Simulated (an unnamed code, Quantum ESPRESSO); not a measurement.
## SrBe (Pm-3m): faulty phonon inputs

Wanted: the program's answer to mistakes in the inputs for SrBe (Pm-3m).

Main program and level: Quantum ESPRESSO 7.5; DFT LDA, scalar-relativistic, plane waves, PseudoDojo norm-conserving pseudopotentials.

The structure was built from a prototype and need not be the compound's stable phase.

### Step 1. Set-up

Symmetry: Pm-3m, No. 221, cubic system. The conventional cell has a = 3.649 Å, b = 3.649 Å, c = 3.649 Å, α = 90.00°, β = 90.00°, γ = 90.00°. Nearest to Sr lie 8 Be at 3.16 Å. Nearest to Be lie 8 Sr at 3.16 Å. Farther neighbours are not listed.

### Step 2. Ground state

Perturbation theory inherits every error of the wavefunctions, so the threshold is set near the limit of the arithmetic. Occupations are smeared.

Input file scf.in:

```
&CONTROL
  calculation = 'scf'
  prefix      = 'x'
  outdir      = './tmp'
  pseudo_dir  = './pseudo'
  tprnfor     = .true.
  tstress     = .true.
/
&SYSTEM
  ibrav       = 1
  celldm(1)   = 6.89579752
  nat         = 2
  ntyp        = 2
  ecutwfc     = 88.0
  occupations = 'smearing'
  smearing    = 'mp'
  degauss     = 0.02
/
&ELECTRONS
  conv_thr         = 1.0d-12
  mixing_beta      = 0.7
  electron_maxstep = 100
/
ATOMIC_SPECIES
 Sr     87.6200  Sr.upf
 Be      9.0122  Be.upf
ATOMIC_POSITIONS crystal
 Sr     0.500000000   0.500000000   0.500000000
 Be     0.000000000   0.000000000   0.000000000
K_POINTS automatic
 10 10 10 0 0 0
```

The run is started by

```bash
OMP_NUM_THREADS=1 mpirun -n 4 pw.x -nk 4 -in scf.in > scf.out
```

The program printed:

```text
[banners, grids, parts of the stress and lines that vanish by symmetry left out]
Program PWSCF v.7.5
     bravais-lattice index     =            1
     lattice parameter (alat)  =       6.8958  a.u.
[...]
kinetic-energy cutoff     =      88.0000  Ry
     charge density cutoff     =     352.0000  Ry
     scf convergence threshold =      1.0E-12
[...]
Exchange-correlation= SLA  PW   NOGX NOGC
                           (   1   4   0   0   0   0   0)
[...]
48 Sym. Ops., with inversion, found
[...]
number of k points=    56  Methfessel-Paxton smearing, width (Ry)=  0.0200
[...]
End of self-consistent calculation
[...]
the Fermi energy is     6.7279 ev
!    total energy              =     -96.11971233 Ry
[...]
convergence has been achieved in  10 iterations
[...]
atom    1 type  1   force =     0.00000000    0.00000000    0.00000000
     atom    2 type  2   force =     0.00000000    0.00000000    0.00000000
     Total force =     0.000000     Total SCF correction =     0.000000
[...]
total   stress  (Ry/bohr**3)                   (kbar)     P=       -0.05
[...]
XML data file, charge density, pseudopotentials, collected wavefunctions

   JOB DONE.
```

The job ended after 16 s (4 MPI ranks of Intel Xeon Platinum 8259CL at 2.50GHz (Skylake/Cascade Lake), shared host).

This step gave:

```
volume per atom   : 24.30 Å³
pressure          : -0.005 GPa
gap on the k-mesh : 0 eV
```

The cell stands at -0.005 GPa, close enough for phonons.

### Step 3. Phonons on a q mesh

Linear response treats each wavevector in the unit cell, with no supercell; the 2×2×2 mesh fixes the range of the force constants to be had. The change of the potential is kept for the electron-phonon matrix elements.

Input file ph.in:

```
phonons
&INPUTPH
  prefix          = 'x'
  outdir          = './tmp'
  fildyn          = 'x.dyn'
  tr2_ph          = 1.0d-18
  alpha_mix(1)    = 0.4
  nmix_ph         = 8
  ldisp           = .true.
  nq1             = 2
  nq2             = 2
  nq3             = 2
  electron_phonon = 'interpolated'
  fildvscf        = 'dvscf'
  el_ph_sigma     = 0.005
  el_ph_nsigma    = 10
/
```

The run is started by

```bash
OMP_NUM_THREADS=1 mpirun -n 4 ph.x -nk 4 -in ph.in > ph.out
```

The program printed:

```text
[banners, grids, parts of the stress and lines that vanish by symmetry left out]
[banner, memory and clock lines left out]
Program PHONON v.7.5

     ./tmp/x.save/

     IMPORTANT: XC functional enforced from input :
     Exchange-correlation= PW
                           (   1   4   0   0   0   0   0)
     Any further DFT definition will be discarded
     Please, verify this is what you really want

     G-vector sticks info

     Reading collected, re-writing distributed wavefunctions in ./tmp/

     Dynamical matrices for ( 2, 2, 2)  uniform grid of q-points
     (   4 q-points):
       N         xq(1)         xq(2)         xq(3)
       1   0.000000000   0.000000000   0.000000000
       2   0.000000000   0.000000000  -0.500000000
       3   0.000000000  -0.500000000  -0.500000000
       4  -0.500000000  -0.500000000  -0.500000000

     Number and degeneracy of irreps per q-point
       N         xq(1)         xq(2)         xq(3)   N irreps
       1   0.000000000   0.000000000   0.000000000       2
        3   3
       2   0.000000000   0.000000000  -0.500000000       4
[...]
3   0.000000000  -0.500000000  -0.500000000       4
[...]
4  -0.500000000  -0.500000000  -0.500000000       2
        3   3

     Saving dvscf to file. Distribute only q points, not irreducible representations.

     Calculation of q =    0.0000000   0.0000000   0.0000000

     phonons

     bravais-lattice index     =            1
     lattice parameter (alat)  =       6.8958  a.u.
     unit-cell volume          =     327.9091 (a.u.)^3
     number of atoms/cell      =            2
     number of atomic types    =            2
     kinetic-energy cut-off    =      88.0000  Ry
     charge density cut-off    =     352.0000  Ry
     convergence threshold     =      1.0E-18
     beta                      =       0.4000
     number of iterations used =            8
     Exchange-correlation= PW
                           (   1   4   0   0   0   0   0)

     celldm(1)=    6.89580  celldm(2)=    0.00000  celldm(3)=    0.00000
     celldm(4)=    0.00000  celldm(5)=    0.00000  celldm(6)=    0.00000

     crystal axes: (cart. coord. in units of alat)
               a(1) = (  1.0000  0.0000  0.0000 )
               a(2) = (  0.0000  1.0000  0.0000 )
               a(3) = (  0.0000  0.0000  1.0000 )

     reciprocal axes: (cart. coord. in units 2 pi/alat)
               b(1) = (  1.0000  0.0000  0.0000 )
               b(2) = (  0.0000  1.0000  0.0000 )
               b(3) = (  0.0000  0.0000  1.0000 )

     Atoms inside the unit cell:

     Cartesian axes

     site n.  atom      mass           positions (alat units)
        1  Sr     87.6200   tau(    1) = (    0.50000    0.50000    0.50000  )
        2  Be      9.0122   tau(    2) = (    0.00000    0.00000    0.00000  )

     Computing dynamical matrix for
                    q = (   0.0000000   0.0000000   0.0000000 )

     49 Sym.Ops. (with q -> -q+G )

     G cutoff =  423.9864  (  36377 G-vectors)     FFT grid: ( 45, 45, 45)

     number of k points=    56  Methfessel-Paxton smearing, width (Ry)=  0.0200

     PseudoPot. # 1 for Sr read from file:
     ./pseudo/Sr.upf
     Pseudo is Norm-conserving + core correction, Zval = 10.0

     PseudoPot. # 2 for Be read from file:
     ./pseudo/Be.upf
     Pseudo is Norm-conserving, Zval =  4.0

     Mode symmetry, O_h (m-3m)  point group:

     Atomic displacements:
     There are    2 irreducible representations

     Representation     1      3 modes -  To be done

     Representation     2      3 modes -  To be done

     Alpha used in Ewald sum =   2.8000

     Representation #   1 modes #   1   2   3

     Self-consistent Calculation
      iter #   1   av.it.:   5.4
      thresh= 1.000E-02 alpha_mix =  0.400 |ddv_scf|^2 =  1.752E-07
      iter #   2   av.it.:  11.8
      thresh= 4.186E-05 alpha_mix =  0.400 |ddv_scf|^2 =  1.747E-08
      iter #   3   av.it.:  12.2
      thresh= 1.322E-05 alpha_mix =  0.400 |ddv_scf|^2 =  1.549E-09
      iter #   4   av.it.:  12.8
      thresh= 3.935E-06 alpha_mix =  0.400 |ddv_scf|^2 =  6.055E-11
[...]
End of self-consistent calculation

     Convergence has been achieved

     Representation #   2 modes #   4   5   6

     Self-consistent Calculation
[...]
End of self-consistent calculation

     Convergence has been achieved

     Number of q in the star =    1
     List of q in the star:
[...]
Diagonalizing the dynamical matrix

     q = (    0.000000000   0.000000000   0.000000000 )

 **************************************************************************
     freq (    1) =      -0.001243 [THz] =      -0.041472 [cm-1]
     freq (    2) =      -0.001243 [THz] =      -0.041472 [cm-1]
     freq (    3) =      -0.001243 [THz] =      -0.041472 [cm-1]
     freq (    4) =       9.075725 [THz] =     302.733615 [cm-1]
     freq (    5) =       9.075725 [THz] =     302.733615 [cm-1]
     freq (    6) =       9.075725 [THz] =     302.733615 [cm-1]
 **************************************************************************

     Mode symmetry, O_h (m-3m)  point group:

     freq (   1-   3) =         -0.0  [cm-1]   --> T_1u G_15  G_4- I
     freq (   4-   6) =        302.7  [cm-1]   --> T_1u G_15  G_4- I
     Electron-phonon interaction  ...

     [... narrower broadenings left out ...]
     Gaussian Broadening:   0.020 Ry, ngauss=   0
     DOS =  9.030519 states/spin/Ry/Unit Cell at Ef=  6.771153 eV
     lambda(    1)=  0.0000   gamma=    0.07 GHz
     lambda(    2)=  0.0000   gamma=    0.07 GHz
     lambda(    3)=  0.0000   gamma=    0.07 GHz
     lambda(    4)=  0.0052   gamma=    3.69 GHz
     lambda(    5)=  0.0052   gamma=    3.69 GHz
     lambda(    6)=  0.0052   gamma=    3.69 GHz
     [... wider broadenings left out ...]

     Number of q in the star =    1
     List of q in the star:
[...]
Calculation of q =    0.0000000   0.0000000  -0.5000000
     [... set-up and bands at k+q left out ...]

     Mode symmetry, D_4h(4/mmm) point group:

     Atomic displacements:
     There are    4 irreducible representations

     Representation     1      1 modes -  To be done

     Representation     2      2 modes -  To be done

[...]
Message from routine init_vloc:
     Interpolation table for Vloc re-allocated

     Alpha used in Ewald sum =   2.8000

     Representation #   1 mode #   1

     Self-consistent Calculation

[...]
[... iterations left out ...]
[...]
End of self-consistent calculation

     Convergence has been achieved

     Representation #   2 modes #   2   3

     Self-consistent Calculation

[...]
[... iterations left out ...]
[...]
End of self-consistent calculation

     Convergence has been achieved

     Representation #   3 mode #   4

[...]
[... iterations left out ...]
[...]
Convergence has been achieved

     Representation #   4 modes #   5   6

[...]
[... iterations left out ...]
[...]
Convergence has been achieved

     Number of q in the star =    3
     List of q in the star:
[...]
Diagonalizing the dynamical matrix

     q = (    0.000000000   0.000000000  -0.500000000 )

 **************************************************************************
     freq (    1) =       2.781830 [THz] =      92.791876 [cm-1]
     freq (    2) =       2.781830 [THz] =      92.791876 [cm-1]
     freq (    3) =       3.763897 [THz] =     125.550094 [cm-1]
     freq (    4) =       4.739917 [THz] =     158.106605 [cm-1]
     freq (    5) =       9.066637 [THz] =     302.430461 [cm-1]
     freq (    6) =       9.066637 [THz] =     302.430461 [cm-1]
 **************************************************************************

     Mode symmetry, D_4h(4/mmm) point group:

     freq (   1-   2) =         92.8  [cm-1]   --> E_g  X_5  M_5
     freq (   3-   3) =        125.6  [cm-1]   --> A_1g X_1  M_1
     freq (   4-   4) =        158.1  [cm-1]   --> A_2u X_4' M_4'
     freq (   5-   6) =        302.4  [cm-1]   --> E_u  X_5' M_5'
     Electron-phonon interaction  ...

     [... narrower broadenings left out ...]
     Gaussian Broadening:   0.020 Ry, ngauss=   0
     DOS =  9.030519 states/spin/Ry/Unit Cell at Ef=  6.771153 eV
     lambda(    1)=  0.0394   gamma=    2.63 GHz
     lambda(    2)=  0.0394   gamma=    2.63 GHz
     lambda(    3)=  0.0959   gamma=   11.72 GHz
     lambda(    4)=  0.4613   gamma=   89.36 GHz
     lambda(    5)=  0.0116   gamma=    8.20 GHz
     lambda(    6)=  0.0116   gamma=    8.19 GHz
     [... wider broadenings left out ...]

     Number of q in the star =    3
     List of q in the star:
[...]
Calculation of q =    0.0000000  -0.5000000  -0.5000000
     [... set-up and bands at k+q left out ...]

     Mode symmetry, D_4h(4/mmm) point group:

     Atomic displacements:
     There are    4 irreducible representations

[...]
Alpha used in Ewald sum =   2.8000

     Representation #   1 mode #   1

[...]
Convergence has been achieved

     Representation #   2 mode #   2

[...]
Convergence has been achieved

     Representation #   3 modes #   3   4

[...]
Convergence has been achieved

     Representation #   4 modes #   5   6

[...]
Convergence has been achieved

     Number of q in the star =    3
     List of q in the star:
[...]
Diagonalizing the dynamical matrix

     q = (    0.000000000  -0.500000000  -0.500000000 )

 **************************************************************************
     freq (    1) =      -0.452107 [THz] =     -15.080675 [cm-1]
     freq (    2) =      -0.452107 [THz] =     -15.080675 [cm-1]
     freq (    3) =       2.502761 [THz] =      83.483105 [cm-1]
     freq (    4) =       5.269523 [THz] =     175.772358 [cm-1]
     freq (    5) =       5.269523 [THz] =     175.772358 [cm-1]
     freq (    6) =       9.414995 [THz] =     314.050427 [cm-1]
 **************************************************************************

     Mode symmetry, D_4h(4/mmm) point group:

     freq (   1-   2) =        -15.1  [cm-1]   --> E_u  X_5' M_5'
     freq (   3-   3) =         83.5  [cm-1]   --> B_1u X_2' M_2'
     freq (   4-   5) =        175.8  [cm-1]   --> E_u  X_5' M_5'
     freq (   6-   6) =        314.1  [cm-1]   --> A_2u X_4' M_4'
     Electron-phonon interaction  ...

     [... narrower broadenings left out ...]
     Gaussian Broadening:   0.020 Ry, ngauss=   0
     DOS =  9.030519 states/spin/Ry/Unit Cell at Ef=  6.771153 eV
     lambda(    1)=  0.0000   gamma=   22.02 GHz
     lambda(    2)=  0.0000   gamma=   22.14 GHz
     lambda(    3)=  0.0069   gamma=    0.37 GHz
     lambda(    4)=  0.2643   gamma=   63.28 GHz
     lambda(    5)=  0.2648   gamma=   63.41 GHz
     lambda(    6)=  0.0145   gamma=   11.10 GHz
     [... wider broadenings left out ...]

     Number of q in the star =    3
     List of q in the star:
[...]
Calculation of q =   -0.5000000  -0.5000000  -0.5000000
     [... set-up and bands at k+q left out ...]

     Mode symmetry, O_h (m-3m)  point group:

     Atomic displacements:
     There are    2 irreducible representations

     Representation     1      3 modes -  To be done

     Representation     2      3 modes -  To be done

     Alpha used in Ewald sum =   2.8000

     Representation #   1 modes #   1   2   3

     Self-consistent Calculation

[...]
[... iterations left out ...]
[...]
End of self-consistent calculation

     Convergence has been achieved

     Representation #   2 modes #   4   5   6

     Self-consistent Calculation

      iter #   1   av.it.:   5.3
      thresh= 1.000E-02 alpha_mix =  0.400 |ddv_scf|^2 =  4.066E-07

      [... iterations left out ...]
      iter #   9   av.it.:  13.5
      thresh= 2.148E-10 alpha_mix =  0.400 |ddv_scf|^2 =  7.164E-21

     End of self-consistent calculation

     Convergence has been achieved

     Number of q in the star =    1
     List of q in the star:
          1  -0.500000000  -0.500000000  -0.500000000

     Diagonalizing the dynamical matrix

     q = (   -0.500000000  -0.500000000  -0.500000000 )

 **************************************************************************
     freq (    1) =       3.826289 [THz] =     127.631260 [cm-1]
     freq (    2) =       3.826289 [THz] =     127.631260 [cm-1]
     freq (    3) =       3.826289 [THz] =     127.631260 [cm-1]
     freq (    4) =       4.116511 [THz] =     137.312022 [cm-1]
     freq (    5) =       4.116511 [THz] =     137.312022 [cm-1]
     freq (    6) =       4.116511 [THz] =     137.312022 [cm-1]
 **************************************************************************

     Mode symmetry, O_h (m-3m)  point group:

     freq (   1-   3) =        127.6  [cm-1]   --> T_1u G_15  G_4-
     freq (   4-   6) =        137.3  [cm-1]   --> T_2g G_25' G_5+
     Electron-phonon interaction  ...

     [... narrower broadenings left out ...]
     Gaussian Broadening:   0.020 Ry, ngauss=   0
     DOS =  9.030519 states/spin/Ry/Unit Cell at Ef=  6.771153 eV
     lambda(    1)=  0.6952   gamma=   87.77 GHz
     lambda(    2)=  0.6905   gamma=   87.18 GHz
     lambda(    3)=  0.6979   gamma=   88.12 GHz
     lambda(    4)=  0.0195   gamma=    2.86 GHz
     lambda(    5)=  0.0194   gamma=    2.83 GHz
     lambda(    6)=  0.0193   gamma=    2.82 GHz
     [... wider broadenings left out ...]

     Number of q in the star =    1
     List of q in the star:
          1  -0.500000000  -0.500000000  -0.500000000


[key lines of the parts left out:]
the Fermi energy is     6.7278 ev
```

The job ended after 23 min (4 MPI ranks).

Numbers from this step:

| Quantity | Value |
| --- | --- |
| largest acoustic frequency at the zone centre before the sum rule | -0.04 cm⁻¹ |
| highest optical zone-centre mode (no LO-TO term) | 302.7 cm⁻¹ |
| lowest optical zone-centre mode | 302.7 cm⁻¹ |
| lowest mode on the q mesh (acoustic ones at the zone centre apart) | -15.08 cm⁻¹ |

Frequencies (cm⁻¹) at each irreducible wavevector; negative means imaginary. Frequencies by wavevector:

| q (fractions) | star | mode 1 | mode 2 | mode 3 | mode 4 | mode 5 | mode 6 |
| --- | --- | --- | --- | --- | --- | --- | --- |
| 0 0 0 | 1 | -0.04 | -0.04 | -0.04 | 302.7 | 302.7 | 302.7 |
| 0 0 -0.5 | 3 | 92.79 | 92.79 | 125.5 | 158.1 | 302.4 | 302.4 |
| 0 -0.5 -0.5 | 3 | -15.08 | -15.08 | 83.48 | 175.8 | 175.8 | 314.1 |
| -0.5 -0.5 -0.5 | 1 | 127.6 | 127.6 | 127.6 | 137.3 | 137.3 | 137.3 |

Couplings of single modes at a Gaussian broadening of 0.02 Ry, as ph.x prints them; it sets λ to zero for modes under 20 cm⁻¹. Mode couplings:

| q (fractions) | mode | frequency (cm⁻¹) | λ | linewidth γ (GHz) |
| --- | --- | --- | --- | --- |
| 0 0 -0.5 | 1 | 92.79 | 0.0394 | 2.63 |
| 0 0 -0.5 | 2 | 92.79 | 0.0394 | 2.63 |
| 0 0 -0.5 | 3 | 125.5 | 0.0959 | 11.72 |
| 0 0 -0.5 | 4 | 158.1 | 0.4613 | 89.36 |
| 0 0 -0.5 | 5 | 302.4 | 0.0116 | 8.2 |
| 0 0 -0.5 | 6 | 302.4 | 0.0116 | 8.19 |
| 0 -0.5 -0.5 | 3 | 83.48 | 0.0069 | 0.37 |
| 0 -0.5 -0.5 | 4 | 175.8 | 0.2643 | 63.28 |
| 0 -0.5 -0.5 | 5 | 175.8 | 0.2648 | 63.41 |
| 0 -0.5 -0.5 | 6 | 314.1 | 0.0145 | 11.1 |
| -0.5 -0.5 -0.5 | 1 | 127.6 | 0.6952 | 87.77 |
| -0.5 -0.5 -0.5 | 2 | 127.6 | 0.6905 | 87.18 |
| -0.5 -0.5 -0.5 | 3 | 127.6 | 0.6979 | 88.12 |
| -0.5 -0.5 -0.5 | 4 | 137.3 | 0.0195 | 2.86 |
| -0.5 -0.5 -0.5 | 5 | 137.3 | 0.0194 | 2.83 |
| -0.5 -0.5 -0.5 | 6 | 137.3 | 0.0193 | 2.82 |

Optical modes; normalised displacements of the dynamical-matrix file. The modes at Γ (shares of kinetic energy by element, %):

| mode | frequency (cm⁻¹) | symmetry | Sr % | Be % |
| --- | --- | --- | --- | --- |
| 1 | 302.7 | T1u | 9 | 91 |
| 2 | 302.7 | T1u | 9 | 91 |
| 3 | 302.7 | T1u | 9 | 91 |

Displacements in mode 2 (302.7 cm⁻¹), the largest set to 1:
```
Sr1  0.00  0.00 -0.10
Be2  0.00  0.00  1.00
```

The acoustic modes at Γ come out as far as 0.0 cm⁻¹ from zero, where they should vanish, a small numerical error.

[end of part 1 of 2]

[Host names and launcher messages were left out of these logs when they were recorded.]

[Logs are printed without paths, hosts, clocks, repeated set-up lines and the standing remarks that a program may print on its own settings, such as how far it seeks lower states.]

[Hosts, paths, dates, database ids (printed as entryN), source tags and the programs' standing remarks are cut or masked in the printed files.]
